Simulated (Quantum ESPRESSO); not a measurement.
# Band extrema and thermoelectric coefficients of GeBr2 (invented, CdI2 type), part 4 of 7

Aim: where do the bands of GeBr2 (invented, CdI2 type) have their extrema, how heavy are electrons and holes, and what Seebeck coefficient follows?

Quantum ESPRESSO 7.5; DFT LDA, scalar-relativistic, plane waves, PseudoDojo norm-conserving pseudopotentials.

So far, gap on the ground-state mesh (eV): step 2 (a first look on a coarse mesh) 1.89; step 3 (relaxation) 1.85. The relaxed cell has a = 3.916, c = 6.113 Å (conventional setting).

## (5) Band mesh and path

Transport needs the bands over the whole zone. They are solved at fixed density on 18×18×8 points, with empty bands.

File nscf.in:

```
&CONTROL
  verbosity = 'high'
  calculation = 'nscf'
  prefix      = 'x'
  outdir      = './tmp'
  pseudo_dir  = './pseudo'
/
&SYSTEM
  nbnd = 23
  ibrav       = 0
  nat         = 3
  ntyp        = 2
  ecutwfc     = 78.0
  occupations = 'fixed'
/
&ELECTRONS
  diago_full_acc = .true.
  diago_thr_init = 1.0d-9
  conv_thr         = 1.0d-12
  mixing_beta      = 0.7
  electron_maxstep = 100
/
ATOMIC_SPECIES
 Ge     72.6300  Ge.upf
 Br     79.9040  Br.upf
CELL_PARAMETERS angstrom
     3.915731588    0.000000000    0.000000000
    -1.957865794    3.391123029    0.000000000
     0.000000000    0.000000000    6.112872137
ATOMIC_POSITIONS crystal
 Ge     0.000000000   0.000000000   0.000000000
 Br     0.333333333   0.666666667   0.261460147
 Br     0.666666667   0.333333333   0.738539853
K_POINTS automatic
 18 18 8 0 0 0
```

Run with:

```console
> OMP_NUM_THREADS=1 mpirun -n 4 pw.x -nk 4 -in nscf.in > nscf.out
```

Output:

```text
[banner, memory and clock lines left out]
Program PWSCF v.7.5

     Atomic positions and unit cell read from directory:
     ./tmp/x.save/

     Message from routine setup:
     using ibrav=0 with symmetry is DISCOURAGED, use correct ibrav instead

     G-vector sticks info

     bravais-lattice index     =            0
     lattice parameter (alat)  =       7.3997  a.u.
     unit-cell volume          =     547.7702 (a.u.)^3
     number of atoms/cell      =            3
     number of atomic types    =            2
     number of electrons       =        28.00
     number of Kohn-Sham states=           23
     kinetic-energy cutoff     =      78.0000  Ry
     charge density cutoff     =     312.0000  Ry
     Exchange-correlation= SLA  PW   NOGX NOGC
                           (   1   4   0   0   0   0   0)

     celldm(1)=   7.399660  celldm(2)=   0.000000  celldm(3)=   0.000000
     celldm(4)=   0.000000  celldm(5)=   0.000000  celldm(6)=   0.000000

     crystal axes: (cart. coord. in units of alat)
               a(1) = (   1.000000   0.000000   0.000000 )
               a(2) = (  -0.500000   0.866025   0.000000 )
               a(3) = (   0.000000   0.000000   1.561106 )

     reciprocal axes: (cart. coord. in units 2 pi/alat)
               b(1) = (  1.000000  0.577350 -0.000000 )
               b(2) = (  0.000000  1.154701  0.000000 )
               b(3) = (  0.000000 -0.000000  0.640571 )

     PseudoPot. # 1 for Ge read from file:
     ./pseudo/Ge.upf
     Pseudo is Norm-conserving + core correction, Zval = 14.0
     Using radial grid of 1524 points,  6 beta functions with:
                l(1) =   0
                l(2) =   0
                l(3) =   1
                l(4) =   1
                l(5) =   2
                l(6) =   2

     PseudoPot. # 2 for Br read from file:
     ./pseudo/Br.upf
     Pseudo is Norm-conserving + core correction, Zval =  7.0
     Using radial grid of 1084 points,  6 beta functions with:
                l(1) =   0
                l(2) =   0
                l(3) =   1
                l(4) =   1
                l(5) =   2
                l(6) =   2

     atomic species   valence    mass     pseudopotential
     Ge               14.00    72.63000     Ge( 1.00)
     Br                7.00    79.90400     Br( 1.00)

     12 Sym. Ops., with inversion, found

   Cartesian axes

     site n.     atom                  positions (alat units)
         1        Ge     tau(   1) = (   0.0000000   0.0000000   0.0000000  )
         2        Br     tau(   2) = (  -0.0000000   0.5773503   0.4081670  )
         3        Br     tau(   3) = (   0.5000000   0.2886751   1.1529390  )

   Crystallographic axes

     site n.     atom                  positions (cryst. coord.)
         1        Ge     tau(   1) = (  0.0000000  0.0000000  0.0000000  )
         2        Br     tau(   2) = (  0.3333333  0.6666667  0.2614601  )
         3        Br     tau(   3) = (  0.6666667  0.3333333  0.7385399  )

     number of k points=   266
                       cart. coord. in units 2pi/alat
        k(    1) = (   0.0000000   0.0000000   0.0000000), wk =   0.0007716
        k(    2) = (   0.0000000   0.0000000   0.0800714), wk =   0.0015432
        k(    3) = (   0.0000000   0.0000000   0.1601429), wk =   0.0015432
        k(    4) = (   0.0000000   0.0000000   0.2402143), wk =   0.0015432
        k(    5) = (   0.0000000   0.0000000  -0.3202857), wk =   0.0007716
        k(    6) = (   0.0000000   0.0641500   0.0000000), wk =   0.0046296
        [...]

                       cryst. coord.
        k(    1) = (   0.0000000   0.0000000   0.0000000), wk =   0.0007716
        k(    2) = (   0.0000000   0.0000000   0.1250000), wk =   0.0015432
        k(    3) = (   0.0000000   0.0000000   0.2500000), wk =   0.0015432
        k(    4) = (   0.0000000   0.0000000   0.3750000), wk =   0.0015432
        k(    5) = (   0.0000000   0.0000000  -0.5000000), wk =   0.0007716
        k(    6) = (   0.0000000   0.0555556   0.0000000), wk =   0.0046296
        [...]

     Dense  grid:    50921 G-vectors     FFT dimensions: (  45,  45,  72)

     Dynamical RAM for                 wfc:       2.24 MB

     Dynamical RAM for     wfc (w. buffer):       2.24 MB

     Dynamical RAM for           str. fact:       1.55 MB

     Dynamical RAM for           local pot:       0.00 MB

     Dynamical RAM for          nlocal pot:       5.25 MB

     Dynamical RAM for                qrad:       2.84 MB

     Dynamical RAM for          rho,v,vnew:       5.67 MB

     Dynamical RAM for           G-vectors:       3.30 MB

     Dynamical RAM for          h,s,v(r/c):       0.10 MB

     Dynamical RAM for          <psi|beta>:       0.02 MB

     Dynamical RAM for                 psi:       4.47 MB

     Dynamical RAM for                hpsi:       4.47 MB

     Dynamical RAM for      wfcinit/wfcrot:       4.48 MB

     The potential is recalculated from file :
     ./tmp/x.save/charge-density

     Starting wfcs are   17 randomized atomic wfcs +    6 random wfcs

     Band Structure Calculation
     Davidson diagonalization with overlap

     Computing kpt #:     1  of    67 on this pool

     Computing kpt #:     2  of    67 on this pool

     Computing kpt #:     3  of    67 on this pool

     Computing kpt #:     4  of    67 on this pool

     Computing kpt #:     5  of    67 on this pool

     Computing kpt #:     6  of    67 on this pool

     Computing kpt #:     7  of    67 on this pool

     Computing kpt #:     8  of    67 on this pool

     Computing kpt #:     9  of    67 on this pool

     Computing kpt #:    10  of    67 on this pool

     Computing kpt #:    11  of    67 on this pool

     Computing kpt #:    12  of    67 on this pool

     Computing kpt #:    13  of    67 on this pool

     Computing kpt #:    14  of    67 on this pool

     Computing kpt #:    15  of    67 on this pool

     Computing kpt #:    16  of    67 on this pool

[...]
Computing kpt #:    60  of    67 on this pool

     Computing kpt #:    61  of    67 on this pool

     Computing kpt #:    62  of    67 on this pool

     Computing kpt #:    63  of    67 on this pool

     Computing kpt #:    64  of    67 on this pool

     Computing kpt #:    65  of    67 on this pool

     Computing kpt #:    66  of    67 on this pool

     Computing kpt #:    67  of    67 on this pool

     ethr =  1.00E-09,  avg # of iterations = 33.3

     End of band structure calculation

          k = 0.0000 0.0000 0.0000 (  6381 PWs)   bands (ev):

   -19.5625 -19.5625 -19.5598 -19.5573 -19.5573 -10.5859  -9.7099  -2.7247
     2.9560   2.9560   2.9745   2.9745   3.2542   3.2829   6.9020   8.0820
     8.0820  12.0511  12.9862  13.6598  13.6598  13.9218  14.8498

          k = 0.0000 0.0000 0.0801 (  6399 PWs)   bands (ev):

   -19.5625 -19.5625 -19.5598 -19.5573 -19.5573 -10.5625  -9.7437  -2.6729
     2.7294   2.9096   2.9096   3.0269   3.0269   3.7911   6.8574   8.0504
     8.0504  12.1256  12.8398  13.5333  13.5333  14.2105  15.0132

          k = 0.0000 0.0000 0.1601 (  6368 PWs)   bands (ev):

   -19.5625 -19.5625 -19.5598 -19.5573 -19.5573 -10.4971  -9.8342  -2.5422
     2.2378   2.8677   2.8677   3.0836   3.0836   4.2457   6.7427   7.9758
     7.9758  12.1302  12.9116  13.2941  13.2941  14.6941  15.4726

          k = 0.0000 0.0000 0.2402 (  6410 PWs)   bands (ev):

   -19.5625 -19.5625 -19.5598 -19.5573 -19.5573 -10.4084  -9.9474  -2.4022
     1.8784   2.8414   2.8414   3.1247   3.1247   4.5747   6.6133   7.9036
     7.9036  11.9941  13.1075  13.1075  13.3720  14.8622  15.1924

     [... levels at further points cut ...]
          k =-0.2778 0.5453-0.2402 (  6343 PWs)   bands (ev):

   -19.5652 -19.5629 -19.5579 -19.5566 -19.5555  -9.6471  -9.6050  -3.1316
     0.2379   0.4652   0.9136   2.8244   3.0201   4.5121   8.0691   8.3322
     9.1041  12.2231  13.1307  13.7071  14.6043  15.1410  15.4966

     highest occupied, lowest unoccupied level (ev):     4.7003    6.5534

     XML data file, pseudopotentials, collected wavefunctions
```

The job ended after 86 s (4 MPI ranks of Arm Neoverse V2, shared host; peak memory 0.08 GiB; 5.7 min of CPU time).

Numbers from this step:

- gap on the band mesh: 1.853 eV

## (6) Bands along a path

Eigenvalues along a path through the zone show the dispersion between the points of the mesh.

A path through the symmetry points, for the eye.

bands.in, as its differences from nscf.in of step 5:

```diff
@@ -2,3 +2,3 @@
   verbosity = 'high'
-  calculation = 'nscf'
+  calculation = 'bands'
   prefix      = 'x'
@@ -33,3 +33,12 @@
  Br     0.666666667   0.333333333   0.738539853
-K_POINTS automatic
- 18 18 8 0 0 0
+K_POINTS crystal
+ 75
+   0.000000000  0.000000000  0.000000000 1
+   0.062500000  0.000000000  0.000000000 1
+   0.125000000  0.000000000  0.000000000 1
+   0.187500000  0.000000000  0.000000000 1
+   0.250000000  0.000000000  0.000000000 1
+   0.312500000  0.000000000  0.000000000 1
+   0.375000000  0.000000000  0.000000000 1
+   0.437500000  0.000000000  0.000000000 1
+      [... 67 more points cut here ...]
```

Run with:

```console
> OMP_NUM_THREADS=1 mpirun -n 4 pw.x -nk 4 -in bands.in > bands.out
```

Output:

```text
[banner, memory and clock lines left out]
Program PWSCF v.7.5

     Atomic positions and unit cell read from directory:
     ./tmp/x.save/

     Message from routine setup:
     using ibrav=0 with symmetry is DISCOURAGED, use correct ibrav instead

     G-vector sticks info

     bravais-lattice index     =            0
     lattice parameter (alat)  =       7.3997  a.u.
     unit-cell volume          =     547.7702 (a.u.)^3
     number of atoms/cell      =            3
     number of atomic types    =            2
     number of electrons       =        28.00
     number of Kohn-Sham states=           23
     kinetic-energy cutoff     =      78.0000  Ry
     charge density cutoff     =     312.0000  Ry
     Exchange-correlation= SLA  PW   NOGX NOGC
                           (   1   4   0   0   0   0   0)

     celldm(1)=   7.399660  celldm(2)=   0.000000  celldm(3)=   0.000000
     celldm(4)=   0.000000  celldm(5)=   0.000000  celldm(6)=   0.000000

     crystal axes: (cart. coord. in units of alat)
               a(1) = (   1.000000   0.000000   0.000000 )
               a(2) = (  -0.500000   0.866025   0.000000 )
               a(3) = (   0.000000   0.000000   1.561106 )

     reciprocal axes: (cart. coord. in units 2 pi/alat)
               b(1) = (  1.000000  0.577350 -0.000000 )
               b(2) = (  0.000000  1.154701  0.000000 )
               b(3) = (  0.000000 -0.000000  0.640571 )

     PseudoPot. # 1 for Ge read from file:
     ./pseudo/Ge.upf
     Pseudo is Norm-conserving + core correction, Zval = 14.0
     Using radial grid of 1524 points,  6 beta functions with:
                l(1) =   0
                l(2) =   0
                l(3) =   1
                l(4) =   1
                l(5) =   2
                l(6) =   2

     PseudoPot. # 2 for Br read from file:
     ./pseudo/Br.upf
     Pseudo is Norm-conserving + core correction, Zval =  7.0
     Using radial grid of 1084 points,  6 beta functions with:
                l(1) =   0
                l(2) =   0
                l(3) =   1
                l(4) =   1
                l(5) =   2
                l(6) =   2

     atomic species   valence    mass     pseudopotential
     Ge               14.00    72.63000     Ge( 1.00)
     Br                7.00    79.90400     Br( 1.00)

     12 Sym. Ops., with inversion, found

   Cartesian axes

     site n.     atom                  positions (alat units)
         1        Ge     tau(   1) = (   0.0000000   0.0000000   0.0000000  )
         2        Br     tau(   2) = (  -0.0000000   0.5773503   0.4081670  )
         3        Br     tau(   3) = (   0.5000000   0.2886751   1.1529390  )

   Crystallographic axes

     site n.     atom                  positions (cryst. coord.)
         1        Ge     tau(   1) = (  0.0000000  0.0000000  0.0000000  )
         2        Br     tau(   2) = (  0.3333333  0.6666667  0.2614601  )
         3        Br     tau(   3) = (  0.6666667  0.3333333  0.7385399  )

     number of k points=    75
                       cart. coord. in units 2pi/alat
        k(    1) = (   0.0000000   0.0000000   0.0000000), wk =   0.0266667
        k(    2) = (   0.0625000   0.0360844   0.0000000), wk =   0.0266667
        k(    3) = (   0.1250000   0.0721688   0.0000000), wk =   0.0266667
        k(    4) = (   0.1875000   0.1082532   0.0000000), wk =   0.0266667
        k(    5) = (   0.2500000   0.1443376   0.0000000), wk =   0.0266667
        k(    6) = (   0.3125000   0.1804220   0.0000000), wk =   0.0266667
        [...]

                       cryst. coord.
        k(    1) = (   0.0000000   0.0000000   0.0000000), wk =   0.0266667
        k(    2) = (   0.0625000  -0.0000000   0.0000000), wk =   0.0266667
        k(    3) = (   0.1250000  -0.0000000   0.0000000), wk =   0.0266667
        k(    4) = (   0.1875000  -0.0000000   0.0000000), wk =   0.0266667
        k(    5) = (   0.2500000  -0.0000000   0.0000000), wk =   0.0266667
        k(    6) = (   0.3125000  -0.0000000   0.0000000), wk =   0.0266667
        [...]

     Dense  grid:    50921 G-vectors     FFT dimensions: (  45,  45,  72)

     Dynamical RAM for                 wfc:       2.24 MB

     Dynamical RAM for     wfc (w. buffer):       2.24 MB

     Dynamical RAM for           str. fact:       1.55 MB

     Dynamical RAM for           local pot:       0.00 MB

     Dynamical RAM for          nlocal pot:       5.25 MB

     Dynamical RAM for                qrad:       2.84 MB

     Dynamical RAM for          rho,v,vnew:       5.67 MB

     Dynamical RAM for           G-vectors:       3.30 MB

     Dynamical RAM for          h,s,v(r/c):       0.10 MB

     Dynamical RAM for          <psi|beta>:       0.02 MB

     Dynamical RAM for                 psi:       4.47 MB

     Dynamical RAM for                hpsi:       4.47 MB

     Dynamical RAM for      wfcinit/wfcrot:       4.48 MB

     The potential is recalculated from file :
     ./tmp/x.save/charge-density

     Starting wfcs are   17 randomized atomic wfcs +    6 random wfcs

     Band Structure Calculation
     Davidson diagonalization with overlap

     Computing kpt #:     1  of    19 on this pool

     Computing kpt #:     2  of    19 on this pool

     Computing kpt #:     3  of    19 on this pool

     Computing kpt #:     4  of    19 on this pool

     Computing kpt #:     5  of    19 on this pool

     Computing kpt #:     6  of    19 on this pool

     Computing kpt #:     7  of    19 on this pool

     Computing kpt #:     8  of    19 on this pool

     Computing kpt #:     9  of    19 on this pool

     Computing kpt #:    10  of    19 on this pool

     Computing kpt #:    11  of    19 on this pool

     Computing kpt #:    12  of    19 on this pool

     Computing kpt #:    13  of    19 on this pool

     Computing kpt #:    14  of    19 on this pool

     Computing kpt #:    15  of    19 on this pool

     Computing kpt #:    16  of    19 on this pool

     Computing kpt #:    17  of    19 on this pool

     Computing kpt #:    18  of    19 on this pool

     Computing kpt #:    19  of    19 on this pool

     ethr =  1.00E-09,  avg # of iterations = 33.2

     End of band structure calculation

          k = 0.0000 0.0000 0.0000 (  6381 PWs)   bands (ev):

   -19.5625 -19.5625 -19.5598 -19.5573 -19.5573 -10.5859  -9.7099  -2.7247
     2.9560   2.9560   2.9745   2.9745   3.2542   3.2829   6.9020   8.0820
     8.0820  12.0511  12.9862  13.6598  13.6598  13.9218  14.8498

          k = 0.0625 0.0361 0.0000 (  6398 PWs)   bands (ev):

   -19.5626 -19.5622 -19.5597 -19.5574 -19.5573 -10.5637  -9.7005  -2.7212
     2.4177   2.7618   2.7957   3.1140   3.3300   3.7429   7.0457   7.9538
     8.1178  12.2547  12.9339  13.0569  13.7175  14.1320  14.7963

          k = 0.1250 0.0722 0.0000 (  6376 PWs)   bands (ev):

   -19.5632 -19.5616 -19.5593 -19.5578 -19.5573 -10.4987  -9.6742  -2.7167
     1.7873   2.4206   2.5251   3.1985   3.3453   4.2235   7.3283   7.7812
     8.2103  12.2196  12.7091  12.9623  13.8673  14.1445  14.8478

          k = 0.1875 0.1083 0.0000 (  6398 PWs)   bands (ev):

   -19.5641 -19.5608 -19.5589 -19.5580 -19.5572 -10.3961  -9.6364  -2.7278
     1.2378   1.9978   2.2799   3.2245   3.2879   4.4663   7.3338   8.0669
     8.3232  11.5991  12.6987  13.2394  14.0991  14.5680  15.1730

     [... levels at further points cut ...]
          k = 0.3333 0.5774 0.0000 (  6330 PWs)   bands (ev):

   -19.5640 -19.5640 -19.5571 -19.5571 -19.5558  -9.6211  -9.6211  -3.1823
     0.8394   0.8394   1.1638   2.0576   2.0576   3.8769   9.1415   9.1415
     9.5137  11.8503  12.8393  12.8393  15.1789  15.1789  17.8160

     XML data file, pseudopotentials, collected wavefunctions
```

Run time: 25 s. Hardware: 4 MPI ranks; peak memory 0.08 GiB; 99 s of CPU time.

Electronic bands along the path, in eV, zero at the Fermi or highest occupied level of the dense run; v1 is the highest filled band, c1 the lowest empty one:

```
    point     v4     v3     v2     v1    c1    c2    c3    c4
        Γ  -1.73  -1.73  -1.45  -1.42  2.20  3.38  3.38  7.35
  halfway  -2.65  -1.55  -1.49  -0.26  2.64  3.72  3.81  6.36
        M  -3.12  -2.48  -1.61  -0.66  2.70  3.81  4.94  5.28
  halfway  -3.46  -2.45  -2.29  -0.67  3.62  4.06  4.88  5.95
        K  -3.54  -2.64  -2.64  -0.82  4.44  4.44  4.81  7.15
  halfway  -2.28  -2.27  -1.53  -0.26  3.25  3.56  3.95  6.82
        Γ  -1.73  -1.73  -1.45  -1.42  2.20  3.38  3.38  7.35
  halfway  -1.83  -1.62  -1.62  -0.46  2.04  3.28  3.28  7.43
        A  -1.87  -1.56  -1.56   0.00  1.85  3.17  3.17  7.23
  halfway  -2.45  -2.34  -1.78  -0.51  3.07  3.88  4.13  6.61
        L  -2.76  -2.13  -2.02  -1.06  3.15  3.80  4.31  6.12
  halfway  -3.35  -1.80  -1.71  -0.49  3.33  3.73  4.11  6.91
        H  -3.97  -1.62  -1.62  -0.05  3.33  3.33  4.35  7.93
  halfway  -2.75  -2.05  -1.93  -0.26  3.13  3.95  4.19  6.79
        A  -1.87  -1.56  -1.56   0.00  1.85  3.17  3.17  7.23
jump to L  -2.76  -2.13  -2.02  -1.06  3.15  3.80  4.31  6.12
  halfway  -3.02  -2.03  -1.80  -1.04  3.00  4.05  4.28  5.70
        M  -3.12  -2.48  -1.61  -0.66  2.70  3.81  4.94  5.28
jump to H  -3.97  -1.62  -1.62  -0.05  3.33  3.33  4.35  7.93
  halfway  -3.77  -2.10  -2.10  -0.43  3.88  3.88  4.59  7.43
        K  -3.54  -2.64  -2.64  -0.82  4.44  4.44  4.81  7.15
```

The electronic bands as a text plot (rows in eV, shown from -4.9 to 5.3 only):

```
    5.1 |       +++                                         +
    4.6 |     ++   +++++                                   +  +++
    4.2 |    +     ++ +++             ++++++ +++++++     ++  + ++
    3.8 |  +++++++++    ++++         ++ +++++    ++++    + ++ +
    3.4 |+++      +      ++++++++++++  +++ ++++++++  ++++    +
    2.9 | +      +        +++        ++   +        ++    +++
    2.5 |++++++++            +      +                ++     +
    2.1 |                     ++++ +                   +
    1.7 |                         +                     +
    1.2 |
    0.8 |
    0.4 |
    0.0 |  *              **     ****         ****  *****    *
   -0.5 | * *******    ***  *   *    **      *    **        * **
   -0.9 |*         ****      * *       ******             **    *
   -1.3 |****             *****                          *
   -1.7 |*  ******      **  *************   *******************
   -2.2 |**   **  *    * *** * *   *********       ***** ***   *
   -2.6 |  **   ******* *   *   *    ******        ****     *   *
   -3.0 | * ******    **  ***    ****    ****     ** ********
   -3.4 |  * **********   **         *      **   ** *     ***   *
   -3.9 |   *      *******            *      ***** *         ****
   -4.3 |    *******                   *      *****         ****
   -4.7 |                               ******           ***
         Γ      M    K        Γ   A       L    H       A|L M|H  K
```

The path shows a direct gap of 1.85 eV (valence top at A, conduction bottom at A).

(Continued in part 5 of 7.)

[Launcher and loader lines and one remark on files are left out of these logs.]

[Logs are printed without paths, hosts, clocks, repeated set-up lines and the standing remarks that a program may print on its own settings, such as how far it seeks lower states.]

[Hosts, paths, dates, database ids (printed as entryN), source tags and the programs' standing remarks are cut or masked in the printed files.]
